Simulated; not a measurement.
# 1 ML Fe on Ag(111), fcc site, 2 substrate layers: which magnetic order is lowest

A self-consistent run ends on one state, which hangs on the start. Several orders of 1 ML Fe on Ag(111), fcc site, 2 substrate layers are therefore started and their energies compared.

Calculated with an electronic-structure code; PBEsol; plane-wave spin-polarised DFT, collinear, PAW, relaxation of atoms; PAW set soft_1.

### 1. Set-up

The cell holds 3 atoms: 2 Ag and 1 Fe. Cell: a = 2.889 Å, b = 2.889 Å, c = 18.488 Å, α = 90.0°, β = 90.0°, γ = 120.0°. pseudomorphic film on the measured substrate lattice, hard-sphere layer spacings, unrelaxed, 14 A of vacuum. Vacuum lies along c.

### 2. A first, coarse relaxation

The free atoms are relaxed at fixed cell.

File input.yaml:

```yaml
crystal:
  lattice:
    - [2.888885, 0.0, 0.0]
    - [-1.444442, 2.501848, 0.0]
    - [0.0, 0.0, 18.487643]
  atoms:
    - { symbol: Ag, position: [0.0, 0.0, 0.378631] }
    - { symbol: Ag, position: [0.666667, 0.333333, 0.506217] }
    - { symbol: Fe, position: [0.333333, 0.666667, 0.621369], spin: 2.8 }
magnetization:
  spin_polarized: true
kpoints:
  mp_grid: { grid: [10, 10, 1] }
hamiltonian:
  xc: pbesol
  pseudopotentials: { kind: paw, paw: { folder: soft_1 }, xc_functional: pbe }
scf:
  occupations: { method: fermi_dirac, width: 0.1 }
  lower_state_search: "off"
relax:
  adjacent_minimum: "off"
  f_tol: 0.05
  max_steps: 40
```

On the command line:

```console
> dft run input.yaml --threads 4 --pin off --max-ram 8192MiB --backend cpu --events-out ev --progress --plain --runs-dir out
```

Numbers of over 12 decimals in the logs are rounded to 6 here.

Log:

```text
Warning: the atoms were moved onto the symmetric positions of the space group found under crystal.symmetry.tolerance 1.0e-5 (fractional; no operation is sought that the atoms, as they stand in a round, miss by more than twice it, and no atom is moved by as much as it), and the run uses the moved positions. Before a round's move an operation carried an atom to 2.89e-6 Å from where it should land, the largest such dist [...]
Engine: dft, aarch64-unknown-linux-gnu
Pseudopotentials: kind: paw
Pseudopotential: Ag, paw, valence charge 19, recommended cutoff 420 eV (normal), soft_1/Ag.paw
Pseudopotential: Fe, paw, valence charge 16, recommended cutoff 420 eV (normal), soft_1/Fe.paw
Functional definition: PBEsol
  exchange = pbesol_x
  correlation = pbesol_c
Crystal: 3 atoms, lattice volume = 133.620 Å³
Basis set: ecut = 420 eV, 2593 PW (Γ), exchange–correlation on 40×40×250 points (8 copies of the dense FFT grid, shifted against one another)
Bands: 35, of which v1, the nominal top of the filled ones, is band 27 counted from 1 (26 counted from 0)
Symmetry: 6 space group operations
Space group: P3m1 (ITA 156), of the structure as read, at distance tolerance 5.1e-5 Å
Magnetic group: BNS 156.49 (UNI 1279), of the structure as read, at distance tolerance 5.1e-5 Å
k-points: 14 of 100 (time reversal used)
Non-local potential: Ag, projectors of the file, l = 0: 3, l = 1: 2, l = 2: 2, l = 3: 1
Non-local potential: Fe, projectors of the file, l = 0: 3, l = 1: 2, l = 2: 3, l = 3: 1
PAW form: soft (Blöchl's): semilocal exchange-correlation on the pseudo side does not see the compensation charge
PAW frozen core: Ag, regenerated for the run's functional, and the local potential with it (the file was generated under x = pbe(κ = 0.804, μ = 0.219515), c = pbe(β = 0.066725))
PAW frozen core: Fe, regenerated for the run's functional, and the local potential with it (the file was generated under x = pbe(κ = 0.804, μ = 0.219515), c = pbe(β = 0.066725))
PAW one-centre angular grid: Ag, 590 points (default); XC on 64 Gauss nodes
PAW one-centre angular grid: Fe, 590 points (default); XC on 64 Gauss nodes
Initial density: superposition of atomic densities (neutral atoms: chi_scale 0, normalization atom)
Starting moments: Σ|m| = 2.8 μB on 1 of 3 sites
Initial wavefunctions: pseudopotential atomic-orbital guess
Functional: x = pbesol(κ = 0.804, μ = 0.123457), c = pbesol(β = 0.046)
SCF iter   1: F=—  HF=-19493.786216 eV  |F-HF|=—  |Δ(HF+E_count)|=         —  Δρ=9.33e-2 (↑3.95e-2 ↓9.33e-2)  dr2=6.87e1  dr2_m=1.22e0  M=1.902 μB ∫|m|=1.970 μB  β_m=0.30  ethr=3.10e-3  ⟨swp⟩=8.1  Hψ=4481  notcnv=0
preconditioner: auto → LDOS  [metal: Δε(μ)=0.020 eV  Ē_g=7.658 eV  σ=0.100 eV  W_gap=0.05  n_scr=12 (ndim 8)  ℏωp=17.6 eV  f_vac=0.568  D(μ)=4.81/eV (n_scr^D=32)]
spin=Collinear: LDOS preconditioning applied to the charge; magnetization (m = ρ↑ − ρ↓) channel mixes plain (no charge-response kernel on spin).
SCF iter   2: F=—  HF=-19492.804473 eV  |F-HF|=—  |Δ(HF+E_count)|=   9.82e-1  Δρ=6.25e-2 (↑3.78e-2 ↓6.25e-2)  dr2=4.55e1  dr2_m=2.38e-1  M=1.995 μB ∫|m|=2.103 μB  β_m=0.30  ethr=3.10e-3  ⟨swp⟩=2.8  Hψ=1757  notcnv=0  defer=32
SCF iter   3: F=—  HF=-19491.514773 eV  |F-HF|=—  |Δ(HF+E_count)|=    1.29e0  Δρ=2.99e-2 (↑2.99e-2 ↓1.81e-2)  dr2=1.27e1  dr2_m=6.50e-2  M=2.292 μB ∫|m|=2.475 μB  β_m=1.00  ethr=3.10e-3  ⟨swp⟩=2.9  Hψ=1786  notcnv=0  defer=32
SCF iter   4: F=—  HF=-19491.000535 eV  |F-HF|=—  |Δ(HF+E_count)|=   5.14e-1  Δρ=2.02e-2 (↑2.02e-2 ↓1.95e-2)  dr2=3.70e-1  dr2_m=4.46e-1  M=2.818 μB ∫|m|=2.995 μB  β_m=1.00  ethr=3.10e-3  ⟨swp⟩=2.1  Hψ=1343  notcnv=0  defer=25
SCF iter   5: F=—  HF=-19490.937351 eV  |F-HF|=—  |Δ(HF+E_count)|=   6.32e-2  Δρ=6.87e-3 (↑5.47e-3 ↓6.87e-3)  dr2=4.82e-2  dr2_m=4.08e-2  M=3.029 μB ∫|m|=3.166 μB  β_m=1.00  ethr=6.86e-4  ⟨swp⟩=2.1  Hψ=1372  notcnv=0  defer=22
SCF iter   6: F=—  HF=-19490.983781 eV  |F-HF|=—  |Δ(HF+E_count)|=   4.64e-2  Δρ=3.75e-3 (↑1.90e-3 ↓3.75e-3)  dr2=2.49e-2  dr2_m=6.21e-3  M=3.114 μB ∫|m|=3.235 μB  β_m=0.30  ethr=8.93e-5  ⟨swp⟩=2.0  Hψ=1280  notcnv=0  defer=22
Mixer restart at iter 6: flushing history
spin-set hold released at iteration 6 (site moments contracting): the magnetisation degrees of freedom join the quasi-Newton model from the next iteration; the mixer history was flushed
SCF iter   7: F=—  HF=-19491.046697 eV  |F-HF|=—  |Δ(HF+E_count)|=   6.29e-2  Δρ=4.29e-3 (↑1.97e-3 ↓4.29e-3)  dr2=3.62e-2  dr2_m=1.03e-2  M=3.158 μB ∫|m|=3.275 μB  β_m=0.64  ethr=4.61e-5  ⟨swp⟩=1.6  Hψ=1038  notcnv=0  defer=22
SCF iter   8: F=—  HF=-19491.117527 eV  |F-HF|=—  |Δ(HF+E_count)|=   7.08e-2  Δρ=2.97e-3 (↑6.04e-4 ↓2.97e-3)  dr2=4.21e-2  dr2_m=2.98e-3  M=3.252 μB ∫|m|=3.368 μB  β_m=0.79  ethr=4.61e-5  ⟨swp⟩=2.2  Hψ=1897  notcnv=0  defer=22
SCF iter   9: F=—  HF=-19491.116763 eV  |F-HF|=—  |Δ(HF+E_count)|=   7.64e-4  Δρ=8.52e-4 (↑5.74e-4 ↓8.52e-4)  dr2=4.70e-3  dr2_m=7.50e-5  M=3.229 μB ∫|m|=3.350 μB  β_m=0.68  ethr=4.61e-5  ⟨swp⟩=1.6  Hψ=1117  notcnv=0  defer=22
SCF iter  10: F=—  HF=-19491.116024 eV  |F-HF|=—  |Δ(HF+E_count)|=   7.39e-4  Δρ=3.93e-4 (↑3.93e-4 ↓2.47e-4)  dr2=8.16e-4  dr2_m=2.33e-5  M=3.223 μB ∫|m|=3.345 μB  β_m=0.63  ethr=8.69e-6  ⟨swp⟩=2.0  Hψ=1551  notcnv=0  defer=22
SCF iter  11: F=—  HF=-19491.115977 eV  |F-HF|=—  |Δ(HF+E_count)|=   4.66e-5  Δρ=1.78e-4 (↑1.01e-4 ↓1.78e-4)  dr2=4.73e-5  dr2_m=1.96e-5  M=3.219 μB ∫|m|=3.342 μB  β_m=0.64  ethr=1.16e-7  ⟨swp⟩=3.4  Hψ=3652  notcnv=0
SCF iter  12: F=-19491.115982 eV  HF=-19491.115986 eV  |F-HF|=4.39e-6  |Δ(HF+E_count)|=   9.05e-6  Δρ=5.92e-5 (↑3.93e-5 ↓5.92e-5)  dr2=1.08e-5  dr2_m=2.38e-6  M=3.219 μB ∫|m|=3.342 μB  ethr=8.76e-8  ⟨swp⟩=4.0  Hψ=2731  notcnv=0
SCF 1 converged in 12 iterations: F = -19491.115982 eV  dr2 = 1.08e-5
[...]
relax step   1: F+E_penalty+E_count = -19491.11598171 eV  Δ(F+E_penalty+E_count) = +0.000e0 eV  max|allowed force component| = 1.479e-1 eV/Å  Δτ_max = 0.0000 Å  (12 SCF iters, dr2 threshold 6.25e-5 eV, accepted)
[...]
relax step   2: F+E_penalty+E_count = -19491.11754208 eV  Δ(F+E_penalty+E_count) = -1.560e-3 eV  max|allowed force component| = 1.321e-1 eV/Å  Δτ_max = 0.0590 Å  (9 SCF iters, accepted)
[...]
relax step   3: F+E_penalty+E_count = -19491.11985336 eV  Δ(F+E_penalty+E_count) = -2.311e-3 eV  max|allowed force component| = 8.617e-3 eV/Å  Δτ_max = 0.0234 Å  (8 SCF iters, accepted)
SCF converged after 8 iterations
Magnetization: 3.2261 μB (28.6130 up, 25.3870 down)
Absolute magnetization: 3.3463 μB (∫|ρ↑−ρ↓|, with the PAW one-centre terms)
Spin contamination: 0.1124 ħ² per cell (⟨S²⟩ above its minimum at these occupations)
Per-site moments (μB) at R_I (Å): [(0.014608, 1.175622), (0.040475, 1.111972), (3.114229, 1.111972)]
Free energy (F): -19491.119853 eV
Harris-Foulkes:  -19491.119853 eV  (|F-HF|=1.86e-8)
Internal energy: -19491.025757 eV  (E = F + TS)
E sigma→0 (E₀):  -19491.072805 eV
Entropy (-TS):   -0.094097 eV (-31.366 meV/atom)
Fermi energy:    3.064779 eV
--- Per-component energies (eV) ---
  E_band       = -1468.315765
  E_kinetic    = 1257.981451
  E_local      = -55583.126670  (includes V_loc(G=0)·N_el)
  E_nonlocal   = 365.633929
  E_hartree    = 27178.175679
  E_xc         = -421.189503
  E_vxc        = -537.049449  (∫ρ·V_xc dr)
  E_paw        = -9129.108054  (= ΣΔE_a)
  E_vpaw       = -1328.101372  (= ΣTr[D̂ρ^β])
  E_aug_tail   = -0.000273  (compensation charges beyond the density's cutoff)
  E_ewald      = 16839.783002
  E_core_change = 0.824682  (= ΣΔE_core)
  E_smearing   = -0.094097  (= −TS)
  E_closure    = -0.000000  (closes the sum)
  Σ components = -19491.119853   (vs F -19491.119853, Δ=0.00e0)
--- Forces (eV/Å), atoms counted from 1 ---
  atom   1  Ag    -0.00000000    -0.00000000    -0.00531792
  atom   2  Ag     0.00000000    -0.00000000     0.00857738
  atom   3  Fe     0.00000000    -0.00000000    -0.00337865
  max |Σ_I F_I| component: 1.19e-4 eV/Å
--- Relaxed structure (3 steps of the walk, 3 accepted, 0 SCFs on fresh bases) ---
  F+E_penalty+E_count = -19491.11985336 eV   max|allowed force component| = 8.617e-3 eV/Å
  atoms:
    - { symbol: Ag, position: [9.115226043022869e-19, -4.557609866237281e-19, 0.380555] }
    - { symbol: Ag, position: [0.666667, 0.333333, 0.505556] }
    - { symbol: Fe, position: [0.333333, 0.666667, 0.620105] }
```

Elapsed: 8.3 s, on 4 threads of Arm Neoverse V2, shared host; peak memory 0.45 GiB; 31 s of CPU time.

The steps of the relaxation:

```
step  energy less that of the first step (eV)  largest force component (eV/Å)
   1                                   0.0000                          0.1479
   2                                  -0.0016                          0.1321
   3                                  -0.0039                          0.0086
```

Forces are held to the 6 operations that the run works with; a distortion that breaks them can't arise in this run.

The atoms that moved most (Å):

| atom | dx | dy | dz | length |
| --- | --- | --- | --- | --- |
| Ag1 | 0.000 | 0.000 | 0.036 | 0.036 |
| Fe3 | 0.000 | 0.000 | -0.023 | 0.023 |
| Ag2 | 0.000 | 0.000 | -0.012 | 0.012 |

The relaxed structure:

```xyz
3
Lattice="2.8889 0.0000 0.0000 -1.4444 2.5018 0.0000 0.0000 0.0000 18.4876" Properties=species:S:1:pos:R:3
Ag    0.0000    0.0000    7.0356
Ag    1.4444    0.8339    9.3465
Fe    0.0000    1.6679   11.4643
```

The relaxation ends 1.3 meV an atom lower, with a largest force component of 0.0086 eV/Å.

### 3. Relaxation

Starting from the last geometry, the atoms are relaxed further.

input.yaml, the sections that differ from step 2:

```yaml
crystal:
  lattice:
    - [2.88888512, -2.9e-07, 0.0]
    - [-1.44444231, 2.50184804, 0.0]
    - [0.0, 0.0, 18.487643]
  atoms:
    - { symbol: Ag, position: [0.0, 0.0, 0.38055541] }
    - { symbol: Ag, position: [0.66666667, 0.33333333, 0.50555613] }
    - { symbol: Fe, position: [0.33333333, 0.66666667, 0.62010546], spin: 2.8 }
kpoints:
  mp_grid: { grid: [14, 14, 1] }
relax:
  adjacent_minimum: "off"
  f_tol: 0.01
  max_steps: 60
# magnetization, hamiltonian, scf: as in step 2
```

Log:

```text
[...]
Crystal: 3 atoms, lattice volume = 133.620 Å³
Basis set: ecut = 420 eV, 2593 PW (Γ), exchange–correlation on 40×40×250 points (8 copies of the dense FFT grid, shifted against one another)
Bands: 35, of which v1, the nominal top of the filled ones, is band 27 counted from 1 (26 counted from 0)
[... 1 set-up line as in the run before ...]
[...]
k-points: 24 of 196 (time reversal used)
[...]
Starting moments: Σ|m| = 2.8 μB on 1 of 3 sites
[...]
SCF iter   1: F=—  HF=-19493.803999 eV  |F-HF|=—  |Δ(HF+E_count)|=         —  Δρ=9.54e-2 (↑4.01e-2 ↓9.54e-2)  dr2=7.10e1  dr2_m=1.31e0  M=1.836 μB ∫|m|=1.916 μB  β_m=0.30  ethr=3.10e-3  ⟨swp⟩=8.4  Hψ=7799  notcnv=0
[...]
SCF iter  14: F=-19491.115941 eV  HF=-19491.115941 eV  |F-HF|=4.54e-8  |Δ(HF+E_count)|=   6.79e-7  Δρ=9.90e-6 (↑9.90e-6 ↓6.95e-6)  dr2=2.80e-7  dr2_m=3.97e-8  M=3.173 μB ∫|m|=3.311 μB  ethr=4.63e-9  ⟨swp⟩=3.0  Hψ=6056  notcnv=0
SCF 1 converged in 14 iterations: F = -19491.115941 eV  dr2 = 2.80e-7
[...]
relax step   1: F+E_penalty+E_count = -19491.11594132 eV  Δ(F+E_penalty+E_count) = +0.000e0 eV  max|allowed force component| = 7.544e-3 eV/Å  Δτ_max = 0.0000 Å  (14 SCF iters, dr2 threshold 2.50e-6 eV, accepted)
[...]
SCF 2 converged in 3 iterations: F = -19491.115941 eV  dr2 = 7.41e-8
relax step   2: F+E_penalty+E_count = -19491.11594143 eV  Δ(F+E_penalty+E_count) = -1.112e-7 eV  max|allowed force component| = 7.578e-3 eV/Å  Δτ_max = 0.0000 Å  (3 SCF iters, accepted)
SCF converged after 3 iterations
Magnetization: 3.1728 μB (28.5864 up, 25.4136 down)
Absolute magnetization: 3.3124 μB (∫|ρ↑−ρ↓|, with the PAW one-centre terms)
[...]
Per-site moments (μB) at R_I (Å): [(0.00905385, 1.175622), (0.033164, 1.111972), (3.094937, 1.111972)]
Free energy (F): -19491.115941 eV
[...]
Internal energy: -19491.019227 eV  (E = F + TS)
E sigma→0 (E₀):  -19491.067584 eV
Entropy (-TS):   -0.096714 eV (-32.238 meV/atom)
Fermi energy:    3.080900 eV
[...]
--- Forces (eV/Å), atoms counted from 1 ---
  atom   1  Ag    -0.00000000     0.00000000    -0.00558673
  atom   2  Ag     0.00000000    -0.00000000    -0.00200857
  atom   3  Fe    -0.00000000     0.00000000     0.00756860
  max |Σ_I F_I| component: 2.67e-5 eV/Å
--- Relaxed structure (2 steps of the walk, 2 accepted, 0 SCFs on fresh bases) ---
  F+E_penalty+E_count = -19491.11594143 eV   max|allowed force component| = 7.578e-3 eV/Å
  atoms:
    - { symbol: Ag, position: [0.0, 0.0, 0.380555] }
    - { symbol: Ag, position: [0.666667, 0.333333, 0.505556] }
    - { symbol: Fe, position: [0.333333, 0.666667, 0.620105] }
```

Wall time 8.3 s (4 threads); peak memory 0.49 GiB.

Hardly anything moved in the relaxation; the energy changed by under 0.2 meV an atom.

### 4. Start 1: ferro +

The first start has every moment pointing the same way.

input.yaml, as its differences from that of step 3:

```diff
@@ -19,5 +19,6 @@
   lower_state_search: "off"
-relax:
-  adjacent_minimum: "off"
-  f_tol: 0.01
-  max_steps: 60
+checkpoint:
+  write: ground.run
+  compress: false
+  write_wavefunctions: false
+  write_every: 100000
```

Log:

```text
[...]
Crystal: 3 atoms, lattice volume = 133.620 Å³
Basis set: ecut = 420 eV, 2593 PW (Γ)
Bands: 35, of which v1, the nominal top of the filled ones, is band 27 counted from 1 (26 counted from 0)
[... 1 set-up line as in the run before ...]
[...]
k-points: 24 of 196 (time reversal used)
[...]
Starting moments: Σ|m| = 2.8 μB on 1 of 3 sites
[...]
SCF iter   1: F=—  HF=-19493.804093 eV  |F-HF|=—  |Δ(HF+E_count)|=         —  Δρ=9.54e-2 (↑4.01e-2 ↓9.54e-2)  dr2=7.10e1  dr2_m=1.31e0  M=1.836 μB ∫|m|=1.916 μB  β_m=0.30  ethr=3.10e-3  ⟨swp⟩=8.4  Hψ=7791  notcnv=0
[...]
SCF iter  15: F=-19491.115988 eV  HF=-19491.115988 eV  |F-HF|=3.71e-8  |Δ(HF+E_count)|=   6.78e-8  Δρ=4.49e-6 (↑1.62e-6 ↓4.49e-6)  dr2=6.95e-8  dr2_m=5.11e-9  M=3.173 μB ∫|m|=3.311 μB  ethr=1.85e-10  ⟨swp⟩=3.0  Hψ=3763  notcnv=0
SCF 1 converged in 15 iterations: F = -19491.115988 eV  dr2 = 6.95e-8
[...]
SCF converged after 15 iterations
Magnetization: 3.1728 μB (28.5864 up, 25.4136 down)
Absolute magnetization: 3.3124 μB (∫|ρ↑−ρ↓|, with the PAW one-centre terms)
[...]
Per-site moments (μB) at R_I (Å): [(0.00905432, 1.175622), (0.033164, 1.111972), (3.094950, 1.111972)]
Free energy (F): -19491.115988 eV
[...]
Internal energy: -19491.019280 eV  (E = F + TS)
E sigma→0 (E₀):  -19491.067634 eV
Entropy (-TS):   -0.096708 eV (-32.236 meV/atom)
Fermi energy:    3.080751 eV
[...]
```

The job ended after 6.4 s (4 threads; peak memory 0.46 GiB; 24 s of CPU time).

Reading the cycles: dr2 is the Hartree energy of the density residual (eV), the measure of convergence; HF is the Harris–Foulkes estimate of the energy, which meets the free energy F at convergence.

Site moment by atom:

```
atom  site moment (μB)
 Ag1              0.01
 Ag2              0.03
 Fe3              3.09
```

The run ends ferromagnetic, with moments up to 3.09 μB.

### 5. Run 2 (antiferro q=(0,1/2,0) +−)

Wavevectors q are in fractions of the reciprocal vectors of the first cell as typed.

Opposed moments come next; the k mesh has the same density, so that energies compare.

This order needs a doubled cell of 6 atoms.

input.yaml, the sections that differ from step 4:

```yaml
crystal:
  lattice:
    - [2.88888512, -2.9e-07, 0.0]
    - [-2.88888462, 5.00369608, 0.0]
    - [0.0, 0.0, 18.487643]
  atoms:
    - { symbol: Ag, position: [0.0, 0.0, 0.38055541] }
    - { symbol: Ag, position: [0.0, 0.5, 0.38055541] }
    - { symbol: Ag, position: [0.66666667, 0.166666665, 0.50555613] }
    - { symbol: Ag, position: [0.66666667, 0.666666665, 0.50555613] }
    - { symbol: Fe, position: [0.33333333, 0.333333335, 0.62010546], spin: 2.8 }
    - { symbol: Fe, position: [0.33333333, 0.833333335, 0.62010546], spin: -2.8 }
kpoints:
  mp_grid: { grid: [14, 7, 1] }
# magnetization, hamiltonian, scf, checkpoint: as in step 4
```

Log:

```text
[...]
Crystal: 6 atoms, lattice volume = 267.241 Å³
Basis set: ecut = 420 eV, 5225 PW (Γ)
Bands: 69, of which v1, the nominal top of the filled ones, is band 54 counted from 1 (53 counted from 0)
Symmetry: 2 space group operations
[...]
k-points: 32 of 98 (time reversal used)
[...]
Starting moments: Σ|m| = 5.6 μB on 2 of 6 sites
Starting magnetic order: antiferromagnet; a translation exchanges its spin sublattices: spin-degenerate at every k-point
[...]
SCF iter   1: F=—  HF=-38987.372072 eV  |F-HF|=—  |Δ(HF+E_count)|=         —  Δρ=7.91e-2 (↑7.91e-2 ↓7.91e-2)  dr2=1.62e2  dr2_m=3.37e0  M=0.000 μB ∫|m|=3.448 μB  β_m=0.30  ethr=3.10e-3  ⟨swp⟩=6.8  Hψ=9254  notcnv=0  defer=81
[...]
SCF iter  18: F=-38981.988471 eV  HF=-38981.988471 eV  |F-HF|=2.68e-8  |Δ(HF+E_count)|=   5.49e-8  Δρ=2.16e-6 (↑2.16e-6 ↓2.16e-6)  dr2=3.99e-8  dr2_m=3.52e-9  M=0.000 μB ∫|m|=6.571 μB  ethr=9.26e-11  ⟨swp⟩=2.9  Hψ=4588  notcnv=0
SCF 1 converged in 18 iterations: F = -38981.988471 eV  dr2 = 3.99e-8
[...]
SCF converged after 18 iterations
Magnetization: 0.0000 μB (54.0000 up, 54.0000 down)
Absolute magnetization: 6.5806 μB (∫|ρ↑−ρ↓|, with the PAW one-centre terms)
[...]
Per-site moments (μB) at R_I (Å): [(0.00178229, 1.175622), (-0.00178229, 1.175622), (0.00984743, 1.111972), (-0.00984743, 1.111972), (3.030555, 1.111972), (-3.030555, 1.111972)]
Free energy (F): -38981.988471 eV
[...]
Internal energy: -38981.769801 eV  (E = F + TS)
E sigma→0 (E₀):  -38981.879136 eV
Entropy (-TS):   -0.218669 eV (-36.445 meV/atom)
Fermi energy:    3.115311 eV
[...]
```

The job ended after 16 s (4 threads; peak memory 1.1 GiB).

Site moment by atom:

| atom | site moment (μB) |
| --- | --- |
| Ag1 | 0.00 |
| Ag2 | 0.00 |
| Ag3 | 0.01 |
| Ag4 | -0.01 |
| Fe5 | 3.03 |
| Fe6 | -3.03 |

The run ends antiferromagnetic, with moments up to 3.03 μB, 40.6 meV an atom above the first run in free energy.

### 6. Ranking

Lowest of the starts tried; no proof of the ground state. Ranking, by row:

```
             typed order        final state  order kept  energy over the lowest (meV an atom)  energy (meV a magnetic atom)  largest moment (μB)  net moment (μB a cell)  atoms
                 ferro +      ferromagnetic         yes                                     0                             0                3.095                   3.173      3
antiferro q=(0,1/2,0) +-  antiferromagnetic         yes                                 40.58                         121.8                3.031                       0      6
```

### 7. What came out

```yaml
lowest_state_found: ferromagnetic (typed ferro +)
largest_site_moment_in_that_state: 3.09 μB
net_moment_a_cell_in_that_state: 3.17 μB
next_state: antiferromagnetic, 122 meV a magnetic atom higher
```

Of the runs that finished, the ferromagnetic state from the start «ferro +» lies lowest, with moments up to 3.09 μB, 122 meV a magnetic atom below the next, an antiferromagnetic state. The moments on Fe change by no more than 3 % between the orders, so they keep their size.

Caveats: Only free energies at a smearing of 0.1 eV are compared; with states at the Fermi level the differences shift at zero width. Only 2 distinct collinear end states were compared; further patterns, canted and longer-period orders are not in the ranking. The program's own search for lower states was off in the run that this rests on.

[Logs and program files are shortened in this print: banners, set-up blocks, solver, clock and traceback lines can be left out without a mark of their own.]

[Logs are printed without paths, hosts, clocks, repeated set-up lines and the standing remarks that a program may print on its own settings, such as how far it seeks lower states.]

[Hosts, paths, dates, database ids (printed as entryN), source tags and the programs' standing remarks are cut or masked in the printed files.]

[Where a cell is said to come from a database of computed structures, the database is the Materials Project.]
